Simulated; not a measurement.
# Y on Al(100): change of the work function, part 3 of 4

Aim: the work function of Al(100) at several coverages of Y (hollow site), and the dipole that each adsorbate carries.

Plane-wave DFT, PBE, built-in PAW.

So far, work function, upper face (eV): step 2 (the clean slab) 4.29; step 3 (37 atoms, coverage 0.111 ML, cell 3x3) 2.70.

## 4. The covered slab, k-mesh 6×6×1, coverage 0.25 ML

System of this step: YAl16 (Y/Al(100)). The cell holds 17 atoms: 16 Al and 1 Y. Cell: a = 5.728 Å, b = 5.728 Å, c = 26.568 Å, α = 90.0°, β = 90.0°, γ = 90.0°. Vacuum lies along c.

Another coverage, to see how the dipoles act on each other as their distance changes.

input.yaml

```yaml
crystal:
  lattice:
    - [5.7275649276, 0.0, 0.0]
    - [0.0, 5.7275649276, 0.0]
    - [0.0, 0.0, 26.5679268843]
  atoms:
    - { symbol: Al, position: [0.25, 0.25, 0.3387543198] }
    - { symbol: Al, position: [0.0, 0.0, 0.4149740417] }
    - { symbol: Al, position: [0.25, 0.25, 0.4906040429] }
    - { symbol: Al, position: [0.0, 0.0, 0.5678233875] }
    - { symbol: Al, position: [0.25, 0.75, 0.3387543198] }
    - { symbol: Al, position: [0.0, 0.5, 0.4149740417] }
    - { symbol: Al, position: [0.25, 0.75, 0.4906040429] }
    - { symbol: Al, position: [0.0, 0.5, 0.5678233875] }
    - { symbol: Al, position: [0.75, 0.25, 0.3387543198] }
    - { symbol: Al, position: [0.5, 0.0, 0.4149740417] }
    - { symbol: Al, position: [0.75, 0.25, 0.4906040429] }
    - { symbol: Al, position: [0.5, 0.0, 0.5678233875] }
    - { symbol: Al, position: [0.75, 0.75, 0.3387543198] }
    - { symbol: Al, position: [0.5, 0.5, 0.4149740417] }
    - { symbol: Al, position: [0.75, 0.75, 0.4906040429] }
    - { symbol: Al, position: [0.5, 0.5, 0.5678233875] }
    - { symbol: "Y", position: [0.25, 0.25, 0.6612456802] }
kpoints:
  mp_grid: { grid: [6, 6, 1] }
hamiltonian:
  xc: pbe
scf:
  occupations: { method: fermi_dirac, width: 0.1 }
  convergence: { dr2_threshold: 1.0e-08 }
efield:
  axis: 3
  dipole_correction: true
  ramp_position: 0.97
  ramp_width: 0.06
relax:
  f_tol: 0.02
  max_steps: 60
  constraints: [{ sites: [0, 1, 4, 5, 8, 9, 12, 13] }]
output:
  dos: { projected: true, e_range: [-8, 4] }
  write_potential: true
  write_density: true
  volumetric_format: npy
  elf: true
```

Launch:

```sh
dft run input.yaml --threads 2 --pin off --max-ram 4096MiB --backend cpu --events-out ev --progress --plain --runs-dir out
```

Numbers of over 12 decimals in the logs are rounded to 6 here.

Output:

```text
[...]
Crystal: 17 atoms, lattice volume = 871.561 Å³
Basis set: ecut = 420 eV, 17093 PW (Γ), exchange–correlation on 80×80×360 points (8 copies of the dense FFT grid, shifted against one another)
Bands: 47, of which v1, the nominal top of the filled ones, is band 30 counted from 1 (29 counted from 0)
Symmetry: 8 space group operations
[...]
k-points: 10 of 36
[...]
SCF iter   1: F=—  HF=-12444.170581 eV  |F-HF|=—  |Δ(HF+E_count)|=         —  Δρ=2.94e-3  dr2=2.30e0  ethr=1.77e-3  p=0.299 e·Å  D=6.21e-2 V/Å  ΔV_dip=-1.65 eV  dr2_dipole=1.16e0  V_vac-E_F(+/−)=2.60/4.25 eV  ⟨swp⟩=15.1  Hψ=3401  notcnv=0  defer=2
[...]
SCF iter  10: F=-12444.098235 eV  HF=-12444.098235 eV  |F-HF|=2.36e-9  |Δ(HF+E_count)|=   1.60e-8  Δρ=2.63e-7  dr2=2.44e-9  ethr=1.69e-11  p=0.259 e·Å  D=5.38e-2 V/Å  ΔV_dip=-1.43 eV  dr2_dipole=1.87e-10  V_vac-E_F(+/−)=2.89/4.32 eV  ⟨swp⟩=17.2  Hψ=3470  notcnv=0
SCF 1 converged in 10 iterations: F = -12444.098235 eV  dr2 = 2.44e-9
[...]
relax step   1: F+E_penalty+E_count = -12444.09823482 eV  Δ(F+E_penalty+E_count) = +0.000e0 eV  max|allowed force component| = 1.432e0 eV/Å  Δτ_max = 0.0000 Å  (10 SCF iters, accepted)
[...]
SCF iter   9: F=-12444.327256 eV  HF=-12444.327256 eV  |F-HF|=5.05e-9  |Δ(HF+E_count)|=   7.90e-8  Δρ=5.21e-7  dr2=7.18e-9  ethr=1.78e-12  p=0.291 e·Å  D=6.04e-2 V/Å  ΔV_dip=-1.60 eV  dr2_dipole=7.06e-10  V_vac-E_F(+/−)=2.71/4.31 eV  ⟨swp⟩=21.3  Hψ=3368  notcnv=0
SCF 2 converged in 9 iterations: F = -12444.327256 eV  dr2 = 7.18e-9
relax step   2: F+E_penalty+E_count = -12444.32725618 eV  Δ(F+E_penalty+E_count) = -2.290e-1 eV  max|allowed force component| = 6.281e-1 eV/Å  Δτ_max = 0.1948 Å  (9 SCF iters, accepted)
[...]
SCF iter   9: F=-12444.368553 eV  HF=-12444.368553 eV  |F-HF|=4.76e-9  |Δ(HF+E_count)|=   1.18e-7  Δρ=4.34e-7  dr2=5.45e-9  ethr=6.74e-12  p=0.323 e·Å  D=6.71e-2 V/Å  ΔV_dip=-1.78 eV  dr2_dipole=4.70e-10  V_vac-E_F(+/−)=2.52/4.31 eV  ⟨swp⟩=11.1  Hψ=3664  notcnv=0
SCF 3 converged in 9 iterations: F = -12444.368553 eV  dr2 = 5.45e-9
relax step   3: F+E_penalty+E_count = -12444.36855277 eV  Δ(F+E_penalty+E_count) = -4.130e-2 eV  max|allowed force component| = 2.531e-1 eV/Å  Δτ_max = 0.1932 Å  (9 SCF iters, accepted)
[...]
relax step   4: F+E_penalty+E_count = -12444.37407156 eV  Δ(F+E_penalty+E_count) = -5.519e-3 eV  max|allowed force component| = 4.226e-2 eV/Å  Δτ_max = 0.0255 Å  (8 SCF iters, accepted)
SCF iter   1: F=—  HF=-12444.374099 eV  |F-HF|=—  |Δ(HF+E_count)|=         —  Δρ=2.39e-4  dr2=7.40e-3  ethr=2.07e-4  p=0.315 e·Å  D=6.54e-2 V/Å  ΔV_dip=-1.74 eV  dr2_dipole=1.80e-3  V_vac-E_F(+/−)=2.58/4.31 eV  ⟨swp⟩=2.0  Hψ=746  notcnv=0
[...]
SCF iter   7: F=-12444.374432 eV  HF=-12444.374432 eV  |F-HF|=1.78e-9  |Δ(HF+E_count)|=   2.39e-8  Δρ=4.34e-7  dr2=9.71e-9  ethr=1.69e-11  p=0.316 e·Å  D=6.55e-2 V/Å  ΔV_dip=-1.74 eV  dr2_dipole=6.18e-10  V_vac-E_F(+/−)=2.57/4.31 eV  ⟨swp⟩=10.9  Hψ=3132  notcnv=0
SCF 5 converged in 7 iterations: F = -12444.374432 eV  dr2 = 9.71e-9
relax step   5: F+E_penalty+E_count = -12444.37443164 eV  Δ(F+E_penalty+E_count) = -3.601e-4 eV  max|allowed force component| = 1.031e-2 eV/Å  Δτ_max = 0.0079 Å  (7 SCF iters, accepted)
[...]
SCF converged after 7 iterations
Free energy (F): -12444.374432 eV
[...]
Internal energy: -12444.078669 eV  (E = F + TS)
E sigma→0 (E₀):  -12444.226550 eV
Entropy (-TS):   -0.295763 eV (-17.398 meV/atom)
Fermi energy:    0.565409 eV
Dipole field:    D = 0.065515 V/Å  (p = 0.315555 e·Å, saw-weighted, corrected)
Work function:   Φ+ = 2.5693 eV   Φ− = 4.3099 eV
[...]
--- Forces (eV/Å), atoms counted from 1 ---
  atom   1  Al     0.00000000     0.00000000    -0.05547814
  atom   2  Al    -0.02691482    -0.02691482     0.09680160
  atom   3  Al    -0.00000000     0.00000000    -0.01030514
  atom   4  Al    -0.00322209    -0.00322209    -0.00390187
  atom   5  Al     0.00000000     0.00000000    -0.09476994
  atom   6  Al    -0.02691482     0.02691482     0.09680160
  atom   7  Al    -0.00000000     0.00000000     0.00787822
  atom   8  Al    -0.00322209     0.00322209    -0.00390187
  atom   9  Al     0.00000000     0.00000000    -0.09476994
  atom  10  Al     0.02691482    -0.02691482     0.09680160
  atom  11  Al    -0.00000000     0.00000000     0.00787822
  atom  12  Al     0.00322209    -0.00322209    -0.00390187
  atom  13  Al    -0.00000000     0.00000000    -0.13657551
  atom  14  Al     0.02691482     0.02691482     0.09680160
  atom  15  Al    -0.00000000     0.00000000     0.00449258
  atom  16  Al     0.00322209     0.00322209    -0.00390187
  atom  17  Y      0.00000000     0.00000000     0.00011575
  max |Σ_I F_I| component: 6.50e-5 eV/Å
--- Band table (eV; the first three rows and the last of 10) ---
  k-point 0: bands = [... 26 lower, -0.5569, 0.0700, 0.0700, 0.2190, 0.2585, 0.3728, 0.5275, 0.7621, ... 13 higher]
  k-point 1: bands = [... 26 lower, 0.0375, 0.2933, 0.3412, 0.4022, 0.4593, 0.5015, 0.5101, 0.9892, ... 13 higher]
  k-point 2: bands = [... 26 lower, -0.4460, 0.0810, 0.3868, 0.6845, 0.7422, 0.8791, 1.1568, 1.4007, ... 13 higher]
  k-point 9: bands = [... 26 lower, 0.3199, 0.3199, 1.1060, 1.1060, 1.2725, 1.3563, 1.4184, 1.4938, ... 13 higher]
--- Relaxed structure (5 steps of the walk, 5 accepted, 0 SCFs on fresh bases) ---
  F+E_penalty+E_count = -12444.37443164 eV   max|allowed force component| = 1.031e-2 eV/Å
  atoms:
    - { symbol: Al, position: [0.25, 0.25, 0.3387543198] }
    - { symbol: Al, position: [0.0, 0.0, 0.414974] }
    - { symbol: Al, position: [0.25, 0.25, 0.492286] }
    - { symbol: Al, position: [-0.00461233, -0.00461233, 0.567704] }
    - { symbol: Al, position: [0.25, 0.75, 0.3387543198] }
    - { symbol: Al, position: [0.0, 0.5, 0.414974] }
    - { symbol: Al, position: [0.25, 0.75, 0.490591] }
    - { symbol: Al, position: [-0.00461233, 0.504612, 0.567704] }
    - { symbol: Al, position: [0.75, 0.25, 0.3387543198] }
    - { symbol: Al, position: [0.5, 0.0, 0.414974] }
    - { symbol: Al, position: [0.75, 0.25, 0.490591] }
    - { symbol: Al, position: [0.504612, -0.00461233, 0.567704] }
    - { symbol: Al, position: [0.75, 0.75, 0.3387543198] }
    - { symbol: Al, position: [0.5, 0.5, 0.414974] }
    - { symbol: Al, position: [0.75, 0.75, 0.490968] }
    - { symbol: Al, position: [0.504612, 0.504612, 0.567704] }
    - { symbol: Y, position: [0.25, 0.25, 0.647712] }
```

It took 2.1 min on 2 threads of Intel Xeon Platinum 8259CL at 2.50GHz (Skylake/Cascade Lake), shared host; peak memory 1.2 GiB; 4.1 min of CPU time.

Step by step:

| step | energy less that of the first step (eV) | largest force component (eV/Å) |
| --- | --- | --- |
| 1 | 0.0000 | 1.4319 |
| 2 | -0.2290 | 0.6281 |
| 3 | -0.2703 | 0.2531 |
| 4 | -0.2758 | 0.0423 |
| 5 | -0.2762 | 0.0103 |

Forces are held to the 8 operations that the run works with; a distortion that breaks them can't arise in this run.

The atoms that moved most (Å):

| atom | dx | dy | dz | length |
| --- | --- | --- | --- | --- |
| Y17 | 0.000 | 0.000 | -0.360 | 0.360 |
| Al3 | 0.000 | 0.000 | 0.045 | 0.045 |
| Al4 | -0.026 | -0.026 | -0.003 | 0.037 |
| Al8 | -0.026 | 0.026 | -0.003 | 0.037 |
| Al12 | 0.026 | -0.026 | -0.003 | 0.037 |
| Al16 | 0.026 | 0.026 | -0.003 | 0.037 |
| Al15 | 0.000 | 0.000 | 0.010 | 0.010 |

The relaxed structure:

```cif
data_structure
_symmetry_space_group_name_H-M 'P 1'
_symmetry_Int_Tables_number 1
_cell_length_a 5.7276
_cell_length_b 5.7276
_cell_length_c 26.5679
_cell_angle_alpha 90.000
_cell_angle_beta 90.000
_cell_angle_gamma 90.000
_cell_volume 871.56
loop_
_atom_site_label
_atom_site_type_symbol
_atom_site_fract_x
_atom_site_fract_y
_atom_site_fract_z
_atom_site_occupancy
Al1 Al 0.25000 0.25000 0.33875 1
Al2 Al 0.00000 0.00000 0.41497 1
Al3 Al 0.25000 0.25000 0.49229 1
Al4 Al 0.99539 0.99539 0.56770 1
Al5 Al 0.25000 0.75000 0.33875 1
Al6 Al 0.00000 0.50000 0.41497 1
Al7 Al 0.25000 0.75000 0.49059 1
Al8 Al 0.99539 0.50461 0.56770 1
Al9 Al 0.75000 0.25000 0.33875 1
Al10 Al 0.50000 0.00000 0.41497 1
Al11 Al 0.75000 0.25000 0.49059 1
Al12 Al 0.50461 0.99539 0.56770 1
Al13 Al 0.75000 0.75000 0.33875 1
Al14 Al 0.50000 0.50000 0.41497 1
Al15 Al 0.75000 0.75000 0.49097 1
Al16 Al 0.50461 0.50461 0.56770 1
Y17 Y 0.25000 0.25000 0.64771 1
```

This step gave:

```
energy at zero smearing        : -12444.2266 eV
work function, upper face      : 2.569 eV
work function, lower face      : 4.310 eV
dipole along the normal        : 0.3156 e·Å
step between the vacuum levels : -1.741 eV
```

The density of states has structure finer than the step of the table below, so its rows give means over 0.5 eV, whole bins alone (the curve runs from -8 to 1.98 eV). Peaks (eV: height): -1.14: 16.6, 0.36: 17.3, 0.66: 18.8, 1.08: 22.4, 1.14: 25.3, 1.23: 17.6, 1.44: 15.9.

Table of density of states by energy, zero at the Fermi level; means over each step:

| energy (eV) | density of states (states/eV a cell) |
| --- | --- |
| -7.5 | 2.92 |
| -7.0 | 3.71 |
| -6.5 | 4.00 |
| -6.0 | 5.56 |
| -5.5 | 3.23 |
| -5.0 | 4.35 |
| -4.5 | 5.99 |
| -4.0 | 5.99 |
| -3.5 | 3.71 |
| -3.0 | 8.43 |
| -2.5 | 6.50 |
| -2.0 | 6.90 |
| -1.5 | 7.20 |
| -1.0 | 8.43 |
| -0.5 | 8.33 |
| 0.0 | 9.09 |
| 0.5 | 12.6 |
| 1.0 | 11.8 |
| 1.5 | 10.7 |

Projected DOS per atom over height of the atomic layer and energy from the Fermi level. Layers: Al4 Al4 Al4 Al4 Y from below.

Values in states/eV, 22 rows by 5 columns, each cell a mean:
```
0.48 0.38 0.38 0.42 3.03
0.54 0.52 0.53 0.45 3.80
0.48 0.34 0.32 0.45 3.87
0.59 0.38 0.37 0.56 3.32
0.48 0.29 0.36 0.42 2.35
0.46 0.46 0.45 0.45 0.95
0.53 0.36 0.37 0.52 0.77
0.55 0.31 0.29 0.52 0.63
0.45 0.27 0.30 0.43 0.45
0.50 0.40 0.41 0.53 0.48
0.37 0.41 0.42 0.41 0.19
0.37 0.32 0.31 0.43 0.20
0.33 0.26 0.26 0.37 0.17
0.34 0.34 0.34 0.38 0.16
0.34 0.38 0.36 0.37 0.10
0.25 0.26 0.25 0.26 0.07
0.17 0.21 0.21 0.17 0.05
0.29 0.40 0.39 0.30 0.07
0.22 0.28 0.28 0.23 0.06
0.18 0.26 0.25 0.18 0.04
0.18 0.27 0.26 0.18 0.03
0.15 0.21 0.21 0.16 0.03
```
Columns: height of the atomic layer (Å) from 9 to 17.2; rows upwards: energy from the Fermi level (eV) from -7.96 to 1.95.

Valence density in the ca plane at fractional y = 0.250, with atoms of Al and Y within 0.2 Å of it. It is the smooth field of the valence electrons, not physical close to the nuclei.

Values in e/Å³, 8 rows by 16 columns, each cell a mean:
```
0.2 0.2 0.2 0.2 0.2 0.2 0.2 0.1 0.1 0.0 0.0 0.0 0.0 0.0 0.0 0.0
0.1 0.1 0.2 0.1 0.2 0.1 0.2 0.1 0.0 0.0 0.0 0.0 0.0 0.0 0.0 0.0
0.1 0.2 0.2 0.2 0.2 0.1 0.2 0.1 0.0 0.0 0.0 0.0 0.0 0.0 0.0 0.0
0.2 0.2 0.2 0.2 0.2 0.2 0.2 0.2 0.1 0.0 0.0 0.0 0.0 0.0 0.0 0.0
0.2 0.2 0.2 0.2 0.2 0.2 0.2 0.2 0.3 0.7 0.1 0.0 0.0 0.0 0.0 0.0
0.1 0.1 0.2 0.1 0.2 0.1 0.2 0.1 1.2 3.1 0.4 0.0 0.0 0.0 0.0 0.0
0.1 0.2 0.2 0.1 0.2 0.1 0.2 0.1 1.0 2.6 0.3 0.0 0.0 0.0 0.0 0.0
0.2 0.2 0.2 0.2 0.2 0.2 0.2 0.2 0.2 0.3 0.1 0.0 0.0 0.0 0.0 0.0
```
Columns run along c (16.0 Å, from fractional 0.31 to 0.91 of the cell), rows up along a (5.7 Å). Atoms in or near the plane, at fractional coordinates: Al at (0.34, 0.25), Al at (0.49, 0.25), Al at (0.34, 0.75), Al at (0.49, 0.75), Y at (0.65, 0.25).

Electrostatic potential energy in the ca plane at fractional y = 0.250, with atoms of Al and Y within 0.2 Å of it. With pseudopotentials it is smooth inside the atoms' cores, unlike the true potential.

Ten even steps from '0' (-21 eV) to '9' (4 eV), each cell a mean:
```
87767888888887778988899998889999999999999999
74223788888742237899999999999999999999999999
41331489998513314899999999999999999999999999
31552379998415623799999999999999999999999999
51331489998513314899999999999999999999999999
74224788888742237899999999999999999999999999
87667888888887678988899998889999999999999999
98778888888988788988899876678899999999999999
86446888888875457888888631246889999999999999
62112589998731215899986200004789999999999999
41451379998514522799985000002688999999999999
41451379998514522799985000002688999999999999
62112589998731115899986100004789999999999999
86446888888875457888888631246889999999999999
98878888888988888988899876678899999999999999
```
Columns run along c (16.0 Å, from fractional 0.31 to 0.91 of the cell; values clipped at the 3rd and 97th percentile), rows up along a (5.7 Å). Atoms in or near the plane, at fractional coordinates: Al at (0.34, 0.25), Al at (0.49, 0.25), Al at (0.34, 0.75), Al at (0.49, 0.75), Y at (0.65, 0.25).

ELF in the ca plane at fractional y = 0.250, with atoms of Al and Y within 0.2 Å of it. It is the smooth field of the valence electrons, not physical close to the nuclei.

Values, 8 rows by 16 columns, each cell a mean:
```
0.74 0.62 0.55 0.53 0.58 0.58 0.52 0.52 0.38 0.09 0.11 0.20 0.13 0.04 0.01 0.00
0.48 0.25 0.39 0.35 0.32 0.21 0.43 0.22 0.17 0.10 0.09 0.09 0.05 0.02 0.00 0.00
0.55 0.32 0.43 0.39 0.40 0.28 0.45 0.28 0.22 0.11 0.10 0.11 0.06 0.02 0.00 0.00
0.74 0.66 0.58 0.56 0.60 0.63 0.54 0.59 0.39 0.07 0.10 0.24 0.17 0.05 0.01 0.00
0.75 0.62 0.56 0.52 0.59 0.58 0.53 0.55 0.31 0.46 0.15 0.27 0.31 0.12 0.02 0.00
0.49 0.25 0.40 0.33 0.33 0.18 0.42 0.24 0.51 0.73 0.34 0.22 0.38 0.16 0.03 0.00
0.56 0.31 0.44 0.37 0.41 0.26 0.45 0.31 0.46 0.78 0.31 0.23 0.37 0.15 0.03 0.00
0.75 0.66 0.58 0.56 0.59 0.62 0.54 0.61 0.30 0.26 0.11 0.28 0.28 0.10 0.02 0.00
```
Columns run along c (16.0 Å, from fractional 0.31 to 0.91 of the cell), rows up along a (5.7 Å). Atoms in or near the plane, at fractional coordinates: Al at (0.34, 0.25), Al at (0.49, 0.25), Al at (0.34, 0.75), Al at (0.49, 0.75), Y at (0.65, 0.25).

The relaxation took 5 steps and lowered the energy by 0.28 eV; the largest force on the free atoms ends at 0.010 eV/Å.

By hand: a sheet of dipoles makes a step −p/(ε₀A) in the electron's potential. With e/ε₀ = 180.95 V·Å, p = 0.3156 e·Å and A = 32.80 Å², that is −180.95 × (0.3156) / 32.80 = -1.741 eV, and the two vacuum levels of the run differ by -1.741 eV.

The covered face has 2.57 eV, -1.72 eV against the clean one; the bare back face has moved by +0.01 eV, a measure of how thin the slab is.

(Continued in part 4 of 4.)

[Logs are printed without paths, hosts, clocks, repeated set-up lines and the standing remarks that a program may print on its own settings, such as how far it seeks lower states.]

[Hosts, paths, dates, database ids (printed as entryN), source tags and the programs' standing remarks are cut or masked in the printed files.]

[Maps of the electrostatic potential energy from the program leave out the sawtooth potential of an applied field or a dipole correction, so their vacuum need not be flat; planar profiles and work functions include it.]

[The density of states shown here was stored with 400 of the rows of the run's finer table, so its peaks can read low, often by over a quarter, or be missed, and its means over a window can be off by a tenth or more.]
